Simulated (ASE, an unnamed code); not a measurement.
# How settings change the result for random rock-salt alloy of TaC and ZrC (64 atoms)

Aim: see how far forces, energy and pressure of random rock-salt alloy of TaC and ZrC (64 atoms) move when the settings change, and what each change costs. A setting counts as converged where the r.m.s. difference of forces stays under 1 % of the r.m.s. force.

Program: the unnamed code. Level of theory: Kohn-Sham DFT, PBE, PAW (set soft_2), plane waves. Results are calculated unless marked as measured.

## 1. Starting point

The cell holds 64 atoms: 9 Zr, 32 C and 23 Ta. Cell: a = 9.048 Å, b = 9.048 Å, c = 9.048 Å, α = 90.0°, β = 90.0°, γ = 90.0°. It derives from TaC (rock-salt) and ZrC, repeated 2×2×2. Rock-salt TaC, 2 x 2 x 2 conventional cells, 9 of 32 Ta sites given to Zr at random (x = 0.281), lattice by Vegard's rule (a = 4.524 Å); not relaxed, displaced by a Gaussian of 0.02 Å.

Limits known from the start: The host structure and its lattice constant were typed by rule, without a check against the phase diagram. The electron count is odd and the run has no spin polarisation. No spin–orbit coupling is included, so levels derived from the heavy atoms are approximate.

## 2. Plane-wave single point

The first run fixes the reference, at a cutoff of 420 eV.

Contents of input.yaml:

```yaml
crystal:
  lattice:
    - [9.0482, 0.0, 0.0]
    - [0.0, 9.0482, 0.0]
    - [0.0, 0.0, 9.0482]
  atoms:
    - { symbol: Zr, position: [0.00134, 9.0e-05, 0.00377] }
    - { symbol: C, position: [0.25033, 0.0009, 0.99951] }
    - { symbol: Ta, position: [0.99948, 0.25122, 0.25265] }
    - { symbol: C, position: [0.24943, 0.24976, 0.2512] }
    - { symbol: Ta, position: [0.24758, 0.00516, 0.24704] }
    - { symbol: C, position: [0.00098, 0.00091, 0.25242] }
    - { symbol: Ta, position: [0.24957, 0.25051, 0.00356] }
    - { symbol: C, position: [0.00133, 0.25045, 0.00357] }
    - { symbol: Ta, position: [0.00259, 0.00062, 0.50278] }
    - { symbol: C, position: [0.24978, 0.0024, 0.49981] }
    - { symbol: Ta, position: [0.00255, 0.24906, 0.75096] }
    - { symbol: C, position: [0.25047, 0.24907, 0.74749] }
    - { symbol: Ta, position: [0.25076, 0.00118, 0.74705] }
    - { symbol: C, position: [0.0033, 0.99939, 0.7508] }
    - { symbol: Ta, position: [0.25158, 0.24928, 0.49971] }
    - { symbol: C, position: [0.00023, 0.25241, 0.4995] }
    - { symbol: Zr, position: [0.99952, 0.50353, 0.00169] }
    - { symbol: C, position: [0.25376, 0.50049, 0.99806] }
    - { symbol: Ta, position: [0.00023, 0.75091, 0.25025] }
    - { symbol: C, position: [0.24967, 0.75118, 0.24883] }
    - { symbol: Ta, position: [0.24722, 0.49976, 0.2476] }
    - { symbol: C, position: [0.99788, 0.49783, 0.25473] }
    - { symbol: Ta, position: [0.25534, 0.74862, 0.00149] }
    - { symbol: C, position: [0.99982, 0.74828, 0.0035] }
    - { symbol: Ta, position: [0.00213, 0.50161, 0.50039] }
    - { symbol: C, position: [0.24879, 0.49694, 0.49786] }
    - { symbol: Zr, position: [0.99941, 0.7488, 0.74947] }
    - { symbol: C, position: [0.25083, 0.75116, 0.75266] }
    - { symbol: Zr, position: [0.24905, 0.50183, 0.74789] }
    - { symbol: C, position: [0.00018, 0.50045, 0.74932] }
    - { symbol: Zr, position: [0.24955, 0.7505, 0.49707] }
    - { symbol: C, position: [0.00144, 0.74607, 0.49951] }
    - { symbol: Ta, position: [0.50381, 0.00208, 0.99948] }
    - { symbol: C, position: [0.75339, 0.00207, 0.99974] }
    - { symbol: Zr, position: [0.50261, 0.24763, 0.25537] }
    - { symbol: C, position: [0.74758, 0.25328, 0.25014] }
    - { symbol: Ta, position: [0.74751, 0.00106, 0.24754] }
    - { symbol: C, position: [0.49605, 0.99861, 0.25067] }
    - { symbol: Ta, position: [0.75335, 0.24821, 0.99708] }
    - { symbol: C, position: [0.50197, 0.24772, 0.00401] }
    - { symbol: Ta, position: [0.50317, 0.99809, 0.50074] }
    - { symbol: C, position: [0.74699, 0.00114, 0.49641] }
    - { symbol: Ta, position: [0.49799, 0.25112, 0.75478] }
    - { symbol: C, position: [0.75211, 0.24814, 0.74744] }
    - { symbol: Ta, position: [0.7508, 0.00101, 0.74793] }
    - { symbol: C, position: [0.4992, 0.9969, 0.75003] }
    - { symbol: Ta, position: [0.74732, 0.24982, 0.5014] }
    - { symbol: C, position: [0.49912, 0.24975, 0.49793] }
    - { symbol: Zr, position: [0.50225, 0.49924, 0.99868] }
    - { symbol: C, position: [0.75018, 0.50327, 0.9978] }
    - { symbol: Ta, position: [0.50169, 0.75135, 0.24511] }
    - { symbol: C, position: [0.75407, 0.75269, 0.24952] }
    - { symbol: Ta, position: [0.74994, 0.49873, 0.25144] }
    - { symbol: C, position: [0.50064, 0.49957, 0.25211] }
    - { symbol: Ta, position: [0.74901, 0.7483, 0.00054] }
    - { symbol: C, position: [0.50005, 0.74939, 0.99842] }
    - { symbol: Ta, position: [0.50334, 0.49882, 0.50068] }
    - { symbol: C, position: [0.74871, 0.50175, 0.49869] }
    - { symbol: Zr, position: [0.50001, 0.75011, 0.74992] }
    - { symbol: C, position: [0.74956, 0.75179, 0.7516] }
    - { symbol: Ta, position: [0.74611, 0.49789, 0.74599] }
    - { symbol: C, position: [0.49536, 0.49959, 0.74997] }
    - { symbol: Zr, position: [0.74835, 0.74649, 0.50434] }
    - { symbol: C, position: [0.50067, 0.75377, 0.50123] }
kpoints:
  mp_grid: { grid: [2, 2, 2] }
hamiltonian:
  xc: pbe
scf:
  occupations: { method: fermi_dirac, width: 0.05 }
output:
  forces: true
  stress: true
  populations: true
  dos:
    method: { smearing: { sigma: 0.1 } }
    de: 0.1
    projected: { site_lists: { C: [C], Ta: [Ta], Zr: [Zr] } }
  eigenvalues: true
  write_density: true
  write_potential: true
  volumetric_format: npy
  elf: true
```

The run is started by

```
$ dft run input.yaml --threads 4 --pin off --max-ram 8192MiB --backend cpu --events-out ev --progress --plain --runs-dir out
```

Numbers of over 12 decimals in the logs are rounded to 6 here.

The program printed:

```text
Engine: dft, x86_64-unknown-linux-gnu
Pseudopotentials: kind: paw
Pseudopotential: Zr, paw, valence charge 12, recommended cutoff 420 eV (normal), Zr.paw
Pseudopotential: C, paw, valence charge 4, recommended cutoff 420 eV (normal), C.paw
Pseudopotential: Ta, paw, valence charge 13, recommended cutoff 420 eV (normal), Ta.paw
Functional definition: PBE
  parameter kappa = 0.804
  parameter beta = 0.066725
  exchange = pbe_x(kappa = kappa, mu = beta*pi^2/3)
  correlation = pbe_c(beta = beta)
Crystal: 64 atoms, lattice volume = 740.775 Å³
Basis set: ecut = 420 eV, 14411 PW (Γ), exchange–correlation on 128×128×128 points (8 copies of the dense FFT grid, shifted against one another)
Bands: 332, of which v1, the nominal top of the filled ones, is band 268 counted from 1 (267 counted from 0)
Symmetry: 1 space group operations
Space group: P1 (ITA 1), of the structure as read, at distance tolerance 9.0e-5 Å
k-points: 8
Non-local potential: Zr, projectors of the file, l = 0: 3, l = 1: 2, l = 2: 2, l = 3: 2
Non-local potential: C, projectors of the file, l = 0: 2, l = 1: 2, l = 2: 1
Non-local potential: Ta, projectors of the file, l = 0: 3, l = 1: 2, l = 2: 2, l = 3: 1
PAW form: soft (Blöchl's): semilocal exchange-correlation on the pseudo side does not see the compensation charge
PAW one-centre angular grid: Zr, 590 points (default); XC on 64 Gauss nodes
PAW one-centre angular grid: C, 110 points (default); XC on 64 Gauss nodes
PAW one-centre angular grid: Ta, 590 points (default); XC on 64 Gauss nodes
Initial density: superposition of atomic densities (neutral atoms: chi_scale 0, normalization atom), corrected by the library's trained network
Initial wavefunctions: pseudopotential atomic-orbital guess
Functional: x = pbe(κ = 0.804, μ = 0.219515), c = pbe(β = 0.066725)
SCF iter   1: F=—  HF=-274167.009319 eV  |F-HF|=—  |Δ(HF+E_count)|=         —  Δρ=4.58e-3  dr2=8.01e-1  ethr=1.77e-3  ⟨swp⟩=5.4  Hψ=9695  notcnv=0  defer=253
preconditioner: auto → Kerker (q_TF=auto, 2.584 Å⁻¹)  [metal: Δε(μ)=0.013 eV  Ē_g=7.856 eV  σ=0.050 eV  W_gap=0.06  n_scr=202 (ndim 8)  ℏωp=22.8 eV  f_vac=0.000  D(μ)=51.48/eV (n_scr^D=586)]
SCF iter   2: F=—  HF=-274166.953545 eV  |F-HF|=—  |Δ(HF+E_count)|=   5.58e-2  Δρ=2.11e-3  dr2=1.58e-1  ethr=1.50e-4  ⟨swp⟩=1.0  Hψ=3056  notcnv=0  defer=258
SCF iter   3: F=—  HF=-274166.940187 eV  |F-HF|=—  |Δ(HF+E_count)|=   1.34e-2  Δρ=6.64e-4  dr2=1.30e-2  ethr=2.96e-5  ⟨swp⟩=2.0  Hψ=2396  notcnv=0  defer=258
SCF iter   4: F=—  HF=-274166.938776 eV  |F-HF|=—  |Δ(HF+E_count)|=   1.41e-3  Δρ=2.39e-4  dr2=6.53e-4  ethr=2.43e-6  ⟨swp⟩=2.1  Hψ=2948  notcnv=0  defer=258
SCF iter   5: F=—  HF=-274166.938674 eV  |F-HF|=—  |Δ(HF+E_count)|=   1.03e-4  Δρ=7.30e-5  dr2=6.00e-5  ethr=1.22e-7  ⟨swp⟩=2.0  Hψ=3403  notcnv=0  defer=258
SCF iter   6: F=—  HF=-274166.940242 eV  |F-HF|=—  |Δ(HF+E_count)|=   1.57e-3  Δρ=2.04e-5  dr2=5.40e-6  ethr=1.12e-8  ⟨swp⟩=2.0  Hψ=3619  notcnv=0  defer=262
SCF iter   7: F=—  HF=-274166.940242 eV  |F-HF|=—  |Δ(HF+E_count)|=   1.86e-7  Δρ=7.01e-6  dr2=5.53e-7  ethr=1.01e-9  ⟨swp⟩=2.0  Hψ=3349  notcnv=0  defer=262
SCF iter   8: F=-274166.940242 eV  HF=-274166.940242 eV  |F-HF|=3.89e-8  |Δ(HF+E_count)|=   3.39e-8  Δρ=2.33e-6  dr2=5.85e-8  ethr=1.87e-11  ⟨swp⟩=14.8  Hψ=18273  notcnv=0
SCF 1 converged in 8 iterations: F = -274166.940242 eV  dr2 = 5.85e-8
  greatest PAW one-centre occupation: 0.999 electrons in one spin orbital (limit 2), on the Ta atom at site 24 (counted from 0), in its partial waves of l = 0
SCF converged after 8 iterations
Free energy (F): -274166.940242 eV
Harris-Foulkes:  -274166.940242 eV  (|F-HF|=3.89e-8)
Internal energy: -274166.504613 eV  (E = F + TS)
E sigma→0 (E₀):  -274166.722427 eV
Entropy (-TS):   -0.435628 eV (-6.807 meV/atom)
Fermi energy:    18.430672 eV
--- Per-component energies (eV) ---
  E_band       = -1989.385170
  E_kinetic    = 14320.426152
  E_local      = -18260.697810  (includes V_loc(G=0)·N_el)
  E_nonlocal   = 1869.688796
  E_hartree    = 5995.970317
  E_xc         = -8070.875971
  E_vxc        = -8389.643421  (∫ρ·V_xc dr)
  E_paw        = -222869.107092  (= ΣΔE_a)
  E_vpaw       = -3521.108581  (= ΣTr[D̂ρ^β])
  E_aug_tail   = 0.003355  (compensation charges beyond the density's cutoff)
  E_ewald      = -47151.912361
  E_smearing   = -0.435628  (= −TS)
  E_closure    = 0.000000  (closes the sum)
  Σ components = -274166.940242   (vs F -274166.940242, Δ=0.00e0)
--- Forces (eV/Å), atoms counted from 1 ---
  atom   1  Zr    -0.14568773    -0.11626053    -0.52383232
  atom   2  C      0.78174161    -0.03178923     0.04823748
  atom   3  Ta    -0.15355193    -0.05730779     0.04213688
  atom   4  C     -0.45231847     0.17236295     0.11137767
  atom   5  Ta     0.30845526    -0.47598147     0.40330037
  atom   6  C     -0.17813976    -0.00395874     0.46970798
  atom   7  Ta     0.11674612    -0.00653887    -0.35100036
  atom   8  C     -0.07779956     0.06426216    -0.22870334
  atom   9  Ta    -0.46015100     0.20808951    -0.43788259
  atom  10  C     -0.01674842     0.36596839    -0.01806912
  atom  11  Ta    -0.26842097     0.13570315    -0.37605940
  atom  12  C      0.00486555    -0.58919973     0.16367491
  atom  13  Ta     0.04265016     0.07926910     0.53721193
  atom  14  C     -0.16421247     0.83741549    -0.56044949
[...]
atom  63  Zr     0.28388821     0.59089336    -1.06439805
  atom  64  C     -0.09915579    -0.33623736    -1.15041851
  max |Σ_I F_I| component: 1.25e-5 eV/Å
--- Stress (GPa, compression-positive) ---
        2.697402      -0.079494       0.051136
       -0.079494       2.735372       0.088061
        0.051136       0.088061       2.597305
  P = ⅓ Tr σ = 2.6767 GPa (26.767 kbar)
--- Band table (eV; the first three rows and the last of 8) ---
  k-point 0: bands = ["-50.1534", "-50.1505", "-50.1442", "-50.1432", [... 316 levels ...], "21.7341", "21.7442", "21.7568", "21.7638", "21.7692", "21.8155", "21.8434", "21.8623", "21.8767", "21.9148", "21.9249", "21.9777"]
[...]
--- Löwdin populations: 64 sites ---
  site symbol       q [e]
     0     Zr     11.3395
     1      C      4.8000
     2     Ta     12.1104
[...]
63      C      4.7643
  spilling = 0.003218 (of n_electrons = 535.000000)
```

Wall time 71 s (4 threads of Intel Xeon 6975P-C (Granite Rapids), shared host); peak memory 5.1 GiB.

Numbers from this run:

```
free energy                             : -274166.9402 eV
free energy per atom                    : -4283.8584 eV/atom
SCF cycles                              : 8
pressure                                : 2.677 GPa
r.m.s. force component                  : 0.4421 eV/Å
longest force                           : 1.669 eV/Å
Fermi energy                            : 18.43 eV
levels partly filled by over 2 per cent : 75
spilling of the projection              : 0.003218
```

The r.m.s. force component of 0.44 eV/Å and the pressure of 2.7 GPa set the scale for the differences below.

## 3. Cutoff 600 eV

A higher cutoff tests whether the basis of the reference is converged. It goes from 420 to 600 eV.

Changes to input.yaml since step 2:

```diff
@@ -22,5 +22,3 @@
   eigenvalues: true
-  write_density: true
-  write_potential: true
-  volumetric_format: npy
-  elf: true
+basis:
+  ecutwfc: "600 eV"
```

The program printed:

```text
[...]
Crystal: 64 atoms, lattice volume = 740.775 Å³
Basis set: ecut = 600 eV, 24837 PW (Γ), exchange–correlation on 150×150×150 points (8 copies of the dense FFT grid, shifted against one another)
Bands: 332, of which v1, the nominal top of the filled ones, is band 268 counted from 1 (267 counted from 0)
Symmetry: 1 space group operations
[...]
k-points: 8
[...]
SCF iter   1: F=—  HF=-274167.119711 eV  |F-HF|=—  |Δ(HF+E_count)|=         —  Δρ=4.63e-3  dr2=8.04e-1  ethr=1.77e-3  ⟨swp⟩=5.4  Hψ=9702  notcnv=0  defer=255
[...]
SCF iter   7: F=—  HF=-274167.046414 eV  |F-HF|=—  |Δ(HF+E_count)|=   2.68e-7  Δρ=6.11e-6  dr2=4.12e-7  ethr=1.04e-9  ⟨swp⟩=2.0  Hψ=3200  notcnv=0  defer=263
SCF iter   8: F=-274167.046414 eV  HF=-274167.046414 eV  |F-HF|=2.96e-8  |Δ(HF+E_count)|=   1.60e-8  Δρ=1.96e-6  dr2=4.42e-8  ethr=1.87e-11  ⟨swp⟩=11.0  Hψ=11234  notcnv=0
SCF 1 converged in 8 iterations: F = -274167.046414 eV  dr2 = 4.42e-8
[...]
SCF converged after 8 iterations
Free energy (F): -274167.046414 eV
[...]
Internal energy: -274166.610711 eV  (E = F + TS)
E sigma→0 (E₀):  -274166.828562 eV
Entropy (-TS):   -0.435703 eV (-6.808 meV/atom)
Fermi energy:    18.430337 eV
[...]
Σ components = -274167.046414   (vs F -274167.046414, Δ=0.00e0)
--- Forces (eV/Å), atoms counted from 1 ---
  atom   1  Zr    -0.14579200    -0.11622260    -0.52356793
  atom   2  C      0.78176316    -0.03172730     0.04838051
  atom   3  Ta    -0.15341101    -0.05710029     0.04242437
  atom   4  C     -0.45281491     0.17198256     0.11150168
[...]
atom  64  C     -0.09889836    -0.33548296    -1.15022300
  max |Σ_I F_I| component: 1.71e-5 eV/Å
--- Stress (GPa, compression-positive) ---
        2.682677      -0.079490       0.051038
       -0.079490       2.720284       0.088101
        0.051038       0.088101       2.582331
  P = ⅓ Tr σ = 2.6618 GPa (26.618 kbar)
--- Band table (eV; the first three rows and the last of 8) ---
[...]
--- Löwdin populations: 64 sites ---
  site symbol       q [e]
     0     Zr     11.3397
     1      C      4.7998
     2     Ta     12.1105
[...]
63      C      4.7641
  spilling = 0.003224 (of n_electrons = 535.000000)
```

It took 1.8 min on 4 threads; peak memory 5.5 GiB.

The program notes that it cut back its work space to fit the memory limit.

Forces differ from the reference by 0.40 meV/Å r.m.s., 0.090 % of their size, well within a tolerance of 1 %; the energy by -1.7 meV/atom. It took 1.8 min and 8 cycles; the reference's time can't be set against it, since the two runs asked for unlike analyses.

## 4. Γ point alone

Dropping to Γ tests how far the cell itself samples the zone.

Changes to input.yaml since step 3:

```diff
@@ -8,3 +8,3 @@
 kpoints:
-  mp_grid: { grid: [2, 2, 2] }
+  mp_grid: { grid: [1, 1, 1] }
 hamiltonian:
@@ -22,3 +22 @@
   eigenvalues: true
-basis:
-  ecutwfc: "600 eV"
```

The program printed:

```text
[...]
Crystal: 64 atoms, lattice volume = 740.775 Å³
Basis set: ecut = 420 eV, 14411 PW (Γ), exchange–correlation on 128×128×128 points (8 copies of the dense FFT grid, shifted against one another)
Bands: 332, of which v1, the nominal top of the filled ones, is band 268 counted from 1 (267 counted from 0)
Symmetry: 1 space group operations
[...]
k-points: 1
[...]
SCF iter   1: F=—  HF=-274170.141350 eV  |F-HF|=—  |Δ(HF+E_count)|=         —  Δρ=1.11e-2  dr2=1.38e0  ethr=1.77e-3  ⟨swp⟩=5.0  Hψ=1242  notcnv=0  defer=13
[...]
SCF iter   8: F=-274169.882108 eV  HF=-274169.882108 eV  |F-HF|=2.70e-8  |Δ(HF+E_count)|=   1.48e-7  Δρ=1.78e-6  dr2=3.87e-8  ethr=1.87e-11  ⟨swp⟩=11.0  Hψ=1394  notcnv=0
SCF 1 converged in 8 iterations: F = -274169.882108 eV  dr2 = 3.87e-8
[...]
SCF converged after 8 iterations
Free energy (F): -274169.882108 eV
[...]
Internal energy: -274169.747340 eV  (E = F + TS)
E sigma→0 (E₀):  -274169.814724 eV
Entropy (-TS):   -0.134769 eV (-2.106 meV/atom)
Fermi energy:    18.509824 eV
[...]
--- Forces (eV/Å), atoms counted from 1 ---
  atom   1  Zr     0.04536535    -0.39466702    -0.69538374
  atom   2  C      0.97127209    -0.06024067    -0.00682642
  atom   3  Ta    -0.17161309    -0.07509675    -0.13853689
  atom   4  C     -0.66077712     0.21337993    -0.03449224
  atom   5  Ta     0.30528264    -0.82887007     0.20121050
  atom   6  C     -0.23798257    -0.00856833     0.63824604
  atom   7  Ta     0.11939045     0.20927619    -0.49062370
  atom   8  C     -0.08489169     0.13035807    -0.29230078
  atom   9  Ta    -0.44580553    -0.24097162    -0.20069041
  atom  10  C     -0.07303932     0.40618880    -0.04970434
  atom  11  Ta     0.08396391     0.34433769    -0.28297507
  atom  12  C      0.08295372    -0.54103784     0.32565349
  atom  13  Ta    -0.02501240    -0.53406450     0.69861208
  atom  14  C     -0.32969206     0.88470156    -0.67612022
[...]
atom  63  Zr     0.27921537     0.83234512    -0.85611847
  atom  64  C     -0.14318192    -0.51267931    -1.18922065
  max |Σ_I F_I| component: 3.98e-5 eV/Å
--- Stress (GPa, compression-positive) ---
        0.295831      -0.009417       0.094672
       -0.009417       0.416780       0.145652
        0.094672       0.145652       0.453620
  P = ⅓ Tr σ = 0.3887 GPa (3.887 kbar)
--- Band table (eV) ---
[...]
--- Löwdin populations: 64 sites ---
  site symbol       q [e]
     0     Zr     11.3455
     1      C      4.8270
     2     Ta     12.0613
[...]
63      C      4.7772
  spilling = 0.003299 (of n_electrons = 535.000000)
```

The job ended after 7.8 s (4 threads; peak memory 1.1 GiB; 24 s of CPU time).

Forces differ from the reference by 229 meV/Å r.m.s., 52 % of their size, far over a tolerance of 1 %; the energy by -46 meV/atom and the pressure by -2.3 GPa. The setting is coarser than the default on purpose.

[end of part 1 of 3]

[Logs are printed without paths, hosts, clocks, repeated set-up lines and the standing remarks that a program may print on its own settings, such as how far it seeks lower states.]

[Hosts, paths, dates, database ids (printed as entryN), source tags and the programs' standing remarks are cut or masked in the printed files.]
